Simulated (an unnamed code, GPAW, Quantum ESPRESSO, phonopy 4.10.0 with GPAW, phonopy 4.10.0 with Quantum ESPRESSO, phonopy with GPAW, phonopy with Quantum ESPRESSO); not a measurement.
## RbSbSe3 (Pm-3m): frozen phonons in the unit cell

Wanted: relaxed cell and Γ modes of RbSbSe3 (Pm-3m), from more than one program.

Program: Quantum ESPRESSO 7.5. Level of theory: DFT PBE, scalar-relativistic, plane waves, PseudoDojo norm-conserving pseudopotentials (first level). Results are calculated unless marked as measured.

This is a report of a sequence of runs, with most program output left out.

The structure was built from a prototype and need not be the compound's stable phase.

## (1) The structure

The structure is cubic, space group Pm-3m (No. 221). Conventional cell: a = 5.316 Å, b = 5.316 Å, c = 5.316 Å, α = 90.00°, β = 90.00°, γ = 90.00°. Nearest to Rb lie 12 Se at 3.76 Å. Sb has 6 Se at 2.66 Å nearest. Nearest to Se lie 2 Sb at 2.66 Å and 4 Rb at 3.76 Å. Farther neighbours and most contacts between anions are not listed.

Coordinates:

```cif
data_structure
_symmetry_space_group_name_H-M 'P 1'
_symmetry_Int_Tables_number 1
_cell_length_a 5.3156
_cell_length_b 5.3156
_cell_length_c 5.3156
_cell_angle_alpha 90.000
_cell_angle_beta 90.000
_cell_angle_gamma 90.000
_cell_volume 150.20
loop_
_atom_site_label
_atom_site_type_symbol
_atom_site_fract_x
_atom_site_fract_y
_atom_site_fract_z
_atom_site_occupancy
Rb1 Rb 0.00000 0.00000 0.00000 1
Sb2 Sb 0.50000 0.50000 0.50000 1
Se3 Se 0.50000 0.50000 0.00000 1
Se4 Se 0.50000 0.00000 0.50000 1
Se5 Se 0.00000 0.50000 0.50000 1
```

## (2) A first look

A cheap run with smearing and empty bands tells whether the crystal has a gap, which sets the smearing width and the k meshes later on.

This step: DFT PBE, scalar-relativistic, plane waves, PAW; PAW set soft_1 (unnamed code).

Input file input.yaml:

```yaml
crystal:
  lattice:
    - [5.3156, 0.0, 0.0]
    - [0.0, 5.3156, 0.0]
    - [0.0, 0.0, 5.3156]
  atoms:
    - { symbol: Rb, position: [0.0, 0.0, 0.0] }
    - { symbol: Sb, position: [0.5, 0.5, 0.5] }
    - { symbol: Se, position: [0.5, 0.5, 0.0] }
    - { symbol: Se, position: [0.5, 0.0, 0.5] }
    - { symbol: Se, position: [0.0, 0.5, 0.5] }
kpoints:
  mp_grid: { grid: [4, 4, 4] }
hamiltonian:
  xc: pbe
  pseudopotentials: { kind: paw, paw: { folder: soft_1 } }
scf:
  occupations: { method: gaussian, width: 0.1 }
output:
  forces: true
  stress: true
  eigenvalues: true
```

Started as:

```bash
> dft run input.yaml --threads 4 --pin off --max-ram 9216MiB --backend cpu --events-out ev --progress --plain --runs-dir out
```

Run time: 1.4 s. Hardware: 4 threads of Arm Neoverse V2, shared host; peak memory 0.48 GiB.

Worked out from the results:

| Item | Value |
| --- | --- |
| pressure | 2.419 GPa |
| volume per atom | 30.04 Å³ |
| gap on the k-mesh | 0 eV |

No gap opens on this mesh, so smearing is kept; the start stands at 2.4 GPa.

## (3) Relaxing the cell, Quantum ESPRESSO PBE

A level has its own equilibrium cell, which is sought here; levels that aren't relaxed below take the first one's cell. Plane waves with PseudoDojo NC potentials: the basis doesn't move with the atoms and converges with the cutoff.

This step: DFT PBE, scalar-relativistic, plane waves, PseudoDojo norm-conserving pseudopotentials (Quantum ESPRESSO 7.5).

Input file relax.py:

```python
import os
import numpy as np
from ase.io import read, write
from ase.calculators.espresso import Espresso, EspressoProfile
from ase.constraints import FixSymmetry
from ase.optimize import BFGS
from ase.filters import FrechetCellFilter

def calculator(label):
    return Espresso(profile=EspressoProfile(command='mpirun -n 4 pw.x -nk 4', pseudo_dir=os.path.abspath('pseudo')), directory=label,
                    pseudopotentials={'Rb': 'Rb.upf', 'Sb': 'Sb.upf', 'Se': 'Se.upf'}, kpts=(8, 8, 8),
                    input_data=dict(ecutwfc=90.0, ecutrho=360.0, occupations='smearing', smearing='fd', degauss=0.00735, conv_thr=1e-10,
                                    mixing_beta=0.7, electron_maxstep=200, tprnfor=True, tstress=True, disk_io='none'))

atoms = read('POSCAR')
atoms.set_constraint(FixSymmetry(atoms, symprec=1e-3))
atoms.calc = calculator('relax')
opt = BFGS(FrechetCellFilter(atoms), trajectory='relax.traj')
if not opt.run(fmax=0.002, steps=80):
    raise RuntimeError('relaxation not converged')
print('cell', atoms.cell.cellpar().round(4), 'volume per atom', round(atoms.get_volume() / len(atoms), 4))
```

Input file POSCAR:

```
Rb Sb Se
 1.0000000000000000
     5.3155999999999999    0.0000000000000000    0.0000000000000000
     0.0000000000000000    5.3155999999999999    0.0000000000000000
     0.0000000000000000    0.0000000000000000    5.3155999999999999
 Rb  Sb  Se 
   1   1   3
Direct
  0.0000000000000000  0.0000000000000000  0.0000000000000000
  0.5000000000000000  0.5000000000000000  0.5000000000000000
  0.5000000000000000  0.5000000000000000  0.0000000000000000
  0.5000000000000000  0.0000000000000000  0.5000000000000000
  0.0000000000000000  0.5000000000000000  0.5000000000000000
```

Started as:

```bash
> python relax.py
```

Relaxation path:

| step | energy less that of the first step (eV) | volume (Å³) |
| --- | --- | --- |
| 1 | 0.0000 | 150.20 |
| 2 | -0.0157 | 150.99 |
| 3 | -0.1219 | 161.82 |
| 4 | -0.1230 | 163.03 |
| 5 | -0.1230 | 163.17 |

| conventional cell, symmetrised | before | after | change |
| --- | --- | --- | --- |
| a (Å) | 5.316 | 5.464 | +2.8 % |
| b (Å) | 5.316 | 5.464 | +2.8 % |
| c (Å) | 5.316 | 5.464 | +2.8 % |
| volume (Å³/atom) | 30.04 | 32.63 | +8.6 % |

The relaxed structure:

```
CELL_PARAMETERS angstrom
5.46444 0.00000 0.00000
0.00000 5.46444 0.00000
0.00000 0.00000 5.46444
ATOMIC_POSITIONS crystal
Rb 0.00000 0.00000 0.00000
Sb 0.50000 0.50000 0.50000
Se 0.50000 0.50000 0.00000
Se 0.50000 0.00000 0.50000
Se 0.00000 0.50000 0.50000
```

Worked out from the results:

```
volume per atom : 32.63 Å³
```

The cutoff is raised for this step, since the stress converges more slowly than the forces and a low one would shrink the cell.

## (4) Displaced cells, Quantum ESPRESSO PBE (own cell)

At the zone centre all cells move alike, so single atoms of the unit cell are moved, by 0.02 Å along the few directions that symmetry leaves unlike.

Input file forces.py:

```python
import os
import numpy as np
from ase.io import read, write
from ase.calculators.espresso import Espresso, EspressoProfile
from glob import glob

def calculator(label):
    return Espresso(profile=EspressoProfile(command='mpirun -n 4 pw.x -nk 4', pseudo_dir=os.path.abspath('pseudo')), directory=label,
                    pseudopotentials={'Rb': 'Rb.upf', 'Sb': 'Sb.upf', 'Se': 'Se.upf'}, kpts=(8, 8, 8),
                    input_data=dict(ecutwfc=78.0, ecutrho=312.0, occupations='smearing', smearing='fd', degauss=0.00735, conv_thr=1e-10,
                                    mixing_beta=0.7, electron_maxstep=200, tprnfor=True, tstress=False, disk_io='none'))

forces = []
for name in sorted(glob('POSCAR-*')):
    atoms = read(name, format='vasp')
    atoms.calc = calculator(name.replace('POSCAR', 'disp'))
    forces.append(atoms.get_forces())
    print(name, 'energy', round(atoms.get_potential_energy(), 6), 'eV  largest force', round(float(abs(forces[-1]).max()), 5), 'eV/A', flush=True)
np.save('forces.npy', np.array(forces))
```

Input file POSCAR:

```
Rb Sb Se
 1.0000000000000000
     5.4644396000000004    0.0000000000000000    0.0000000000000000
     0.0000000000000000    5.4644396000000004    0.0000000000000000
     0.0000000000000000    0.0000000000000000    5.4644396000000004
 Rb  Sb  Se 
   1   1   3
Direct
  0.0000000000000000  0.0000000000000000  0.0000000000000000
  0.5000000000000000  0.5000000000000000  0.5000000000000000
  0.5000000000000000  0.5000000000000000  0.0000000000000000
  0.5000000000000000  0.0000000000000000  0.5000000000000000
  0.0000000000000000  0.5000000000000000  0.5000000000000000
```

Input file displace.py:

```python
import phonopy
from phonopy.interface.calculator import read_crystal_structure, write_supercells_with_displacements

cell, info = read_crystal_structure('POSCAR', interface_mode='vasp')
ph = phonopy.Phonopy(cell, supercell_matrix=[1, 1, 1], primitive_matrix='P')
ph.generate_displacements(distance=0.02)
write_supercells_with_displacements('vasp', ph.supercell, ph.supercells_with_displacements)
ph.save('phonopy_disp.yaml')
print(len(ph.supercells_with_displacements), 'displaced supercells of', len(ph.supercell), 'atoms')
```

Started as:

```bash
> python displace.py
> python forces.py
```

The largest force components lie between 0.014 and 0.018 eV/Å.

## (5) From forces to phonons, Quantum ESPRESSO PBE (own cell)

Forces over shifts give the constants, symmetry fills in the rest, and the drift of the forces is removed so that the acoustic modes vanish at Γ.

Input file phonons.py:

```python
import numpy as np
import phonopy

ph = phonopy.load('phonopy_disp.yaml', produce_fc=False, is_nac=False)
f = np.load('forces.npy')
ph.forces = f - f.mean(axis=1, keepdims=True)
ph.produce_force_constants()
ph.symmetrize_force_constants()
ph.run_qpoints([[0, 0, 0]])
print('THz', np.round(ph.qpoints.frequencies[0], 3))
ph.set_irreps([0, 0, 0], degeneracy_tolerance=0.05)
ph.show_irreps()
```

Started as:

```bash
> python phonons.py
```

Worked out from the results:

```yaml
highest_optical_zone_centre_mode_no_lo_to_term: 70.96 cm⁻¹
lowest_optical_zone_centre_mode: -68.75 cm⁻¹
```

No LO-TO term; unit eigenvectors of the mass-weighted matrix. Modes at Γ, with each element's share of the kinetic energy (negative means imaginary):

| mode | frequency (cm⁻¹) | symmetry | Rb % | Sb % | Se % |
| --- | --- | --- | --- | --- | --- |
| 1 | -68.8 | T1u | 1 | 57 | 43 |
| 2 | -68.8 | T1u | 1 | 57 | 43 |
| 3 | -68.8 | T1u | 1 | 57 | 43 |
| 4 | -31.2 | T2u | 0 | 0 | 100 |
| 5 | -31.2 | T2u | 0 | 0 | 100 |
| 6 | -31.2 | T2u | 0 | 0 | 100 |
| 7 | 0.0 | T1u | 19 | 27 | 53 |
| 8 | 0.0 | T1u | 19 | 27 | 53 |
| 9 | 0.0 | T1u | 19 | 27 | 53 |
| 10 | 52.1 | T1u | 79 | 2 | 18 |
| 11 | 52.1 | T1u | 79 | 2 | 18 |
| 12 | 52.1 | T1u | 79 | 2 | 18 |
| 13 | 71.0 | T1u | 1 | 13 | 86 |
| 14 | 71.0 | T1u | 1 | 13 | 86 |
| 15 | 71.0 | T1u | 1 | 13 | 86 |

Displacements in mode 2 (-68.8 cm⁻¹), the largest set to 1:
```
Rb1  0.00  0.06 -0.12
Sb2  0.00 -0.46  1.00
Se3  0.00  0.35  0.10
Se4  0.00 -0.05 -0.76
Se5  0.00  0.35 -0.76
```

Displacements in mode 15 (71.0 cm⁻¹), the largest set to 1:
```
Rb1  0.00 -0.09  0.10
Sb2  0.00  0.30 -0.34
Se3  0.00  0.25  1.00
Se4  0.00 -0.86 -0.29
Se5  0.00  0.25 -0.29
```

The lowest optical mode at Γ is imaginary, 69i cm⁻¹.

## (6) Forces on displaced atoms, GPAW PBE

Plane waves don't move with the atoms and converge with the cutoff; the PAW setups add fixed atomic parts.

This step: DFT PBE, scalar-relativistic, plane waves, GPAW PAW setups (GPAW 26.7.0).

Input file forces.py:

```python
import os
import numpy as np
from ase.io import read, write
from gpaw import GPAW, PW, FermiDirac
from glob import glob
from ase.parallel import parprint, world

def calculator(label):
    return GPAW(mode=PW(500), xc='PBE', kpts={'size': (8, 8, 8), 'gamma': True}, occupations=FermiDirac(0.1),
                convergence={'forces': 1e-4, 'density': 1e-7}, maxiter=200, txt=label + '.txt')

forces = []
for name in sorted(glob('POSCAR-*')):
    atoms = read(name, format='vasp')
    atoms.calc = calculator(name.replace('POSCAR', 'disp'))
    forces.append(atoms.get_forces())
    parprint(name, 'energy', round(atoms.get_potential_energy(), 6), 'eV  largest force', round(float(abs(forces[-1]).max()), 5), 'eV/A', flush=True)
if world.rank == 0:
    np.save('forces.npy', np.array(forces))
```

POSCAR is that of step 4.

displace.py is that of step 4.

Started as:

```bash
> python displace.py
> mpirun -n 4 gpaw python forces.py
```

Worked out from the results:

| Quantity | Value |
| --- | --- |
| net force left over, by displaced cell | 1.00e-5, 1.00e-5, 0 eV/Å |

The largest force components lie between 0.012 and 0.022 eV/Å.

## (7) From forces to phonons, GPAW PBE

phonons.py is that of step 5.

Started as:

```bash
> python phonons.py
```

Numbers from this step:

- highest optical zone-centre mode (no LO-TO term): 60.55 cm⁻¹
- lowest optical zone-centre mode: -69.7 cm⁻¹

No LO-TO term; unit eigenvectors of the mass-weighted matrix. Modes at Γ, with each element's share of the kinetic energy (negative means imaginary):

| mode | frequency (cm⁻¹) | symmetry | Rb % | Sb % | Se % |
| --- | --- | --- | --- | --- | --- |
| 1 | -69.7 | T1u | 0 | 60 | 39 |
| 2 | -69.7 | T1u | 0 | 60 | 39 |
| 3 | -69.7 | T1u | 0 | 60 | 39 |
| 4 | -31.2 | T2u | 0 | 0 | 100 |
| 5 | -31.2 | T2u | 0 | 0 | 100 |
| 6 | -31.2 | T2u | 0 | 0 | 100 |
| 7 | 0.0 | T1u | 19 | 27 | 53 |
| 8 | 0.0 | T1u | 19 | 27 | 53 |
| 9 | 0.0 | T1u | 19 | 27 | 53 |
| 10 | 51.4 | T1u | 74 | 1 | 25 |
| 11 | 51.4 | T1u | 74 | 1 | 25 |
| 12 | 51.4 | T1u | 74 | 1 | 25 |
| 13 | 60.5 | T1u | 6 | 11 | 83 |
| 14 | 60.5 | T1u | 6 | 11 | 83 |
| 15 | 60.5 | T1u | 6 | 11 | 83 |

Displacements in mode 3 (-69.7 cm⁻¹), the largest set to 1:
```
Rb1  0.00 -0.11  0.11
Sb2  0.00  1.00 -0.97
Se3  0.00 -0.71  0.00
Se4  0.00  0.00  0.69
Se5  0.00 -0.71  0.69
```

Displacements in mode 13 (60.5 cm⁻¹), the largest set to 1:
```
Rb1  0.00  0.13  0.29
Sb2  0.00 -0.15 -0.34
Se3  0.00 -0.17  1.00
Se4  0.00  0.42 -0.40
Se5  0.00 -0.17 -0.40
```

The highest optical mode goes from 71 cm⁻¹ in the first level to 61 cm⁻¹ in the same cell.

## (8) Side by side: Quantum ESPRESSO PBE PseudoDojo 78 (own cell) and GPAW PBE 500

Both runs label their modes, so like is set beside like.

Worked out from the results:

```yaml
root_mean_square_difference: 5.24 cm⁻¹
largest_difference: 10.41 cm⁻¹
```

Optical modes, paired by symmetry label. Frequencies side by side, by row:

| q (reciprocal lattice) | mode | Quantum ESPRESSO PBE PseudoDojo 78 (own cell) (cm⁻¹) | GPAW PBE 500 (cm⁻¹) |
| --- | --- | --- | --- |
| 0 0 0 | 1 | -68.75 | -69.7 |
| 0 0 0 | 2 | -68.75 | -69.7 |
| 0 0 0 | 3 | -68.75 | -69.7 |
| 0 0 0 | 4 | -31.24 | -31.2 |
| 0 0 0 | 5 | -31.24 | -31.2 |
| 0 0 0 | 6 | -31.24 | -31.2 |
| 0 0 0 | 10 | 52.06 | 51.4 |
| 0 0 0 | 11 | 52.06 | 51.4 |
| 0 0 0 | 12 | 52.06 | 51.4 |
| 0 0 0 | 13 | 70.96 | 60.55 |
| 0 0 0 | 14 | 70.96 | 60.55 |
| 0 0 0 | 15 | 70.96 | 60.55 |

The largest difference on the solved modes is 10.4 cm⁻¹, 15 % of the first level's highest frequency, on a mode that goes from 71 to 61 cm⁻¹.

## (9) The ladder

Results are set side by side.

Optical modes at the zone centre, no LO-TO term. Levels:

| level | volume (Å³/atom) | highest (cm⁻¹) | median (cm⁻¹) | lowest optical (cm⁻¹) | imaginary modes |
| --- | --- | --- | --- | --- | --- |
| Quantum ESPRESSO PBE PseudoDojo 78 (own cell) | 32.63 | 71 | 10.4 | -68.8 | 6 |
| GPAW PBE 500 | 32.63 | 60.5 | 10.1 | -69.7 | 6 |

The highest mode spans 60.5 to 71.0 cm⁻¹ over the rows.

## (10) Outcome

```
space group after relaxation                                                   : Pm-3m
highest and lowest optical mode, Quantum ESPRESSO PBE PseudoDojo 78 (own cell) : 71 and -69 cm⁻¹
highest and lowest optical mode, GPAW PBE 500                                  : 60 and -70 cm⁻¹
highest optical zone-centre mode (no LO-TO term) (first level)                 : 71.0 cm⁻¹
```

**Reading.** With Quantum ESPRESSO PBE the optical modes of RbSbSe3 at the zone centre run from 69i to 71 cm⁻¹, so the structure is a saddle point at this level. In the first level's cell, GPAW PBE 500 misses Quantum ESPRESSO PBE PseudoDojo 78 by 7.4 % of its highest frequency (root mean square). Imaginary modes count as negative numbers here; near zero a small change of the force constants moves a frequency far, so these shares overstate differences in soft modes and another measure could rank the levels otherwise. Every level has imaginary modes at the zone centre, so this structure is a saddle point. These are harmonic frequencies at zero temperature: anharmonic shifts and linewidths and thermal expansion are left out. Spin-orbit coupling is left out, which can matter for the heavy elements here. The functional closes or nearly closes the gap here, so the crystal was run with smearing as for a metal, whatever it is in nature. The structure is a hypothetical one, built on a prototype. The electrons are smeared by 0.1 eV in the forces, which acts like an electron temperature; in a metal or semimetal, modes can move by several per cent with it and with the k mesh.

[Host names and launcher messages were left out of these logs when they were recorded.]

[Logs are printed without paths, hosts, clocks, repeated set-up lines and the standing remarks that a program may print on its own settings, such as how far it seeks lower states.]

[Hosts, paths, dates, database ids (printed as entryN), source tags and the programs' standing remarks are cut or masked in the printed files.]
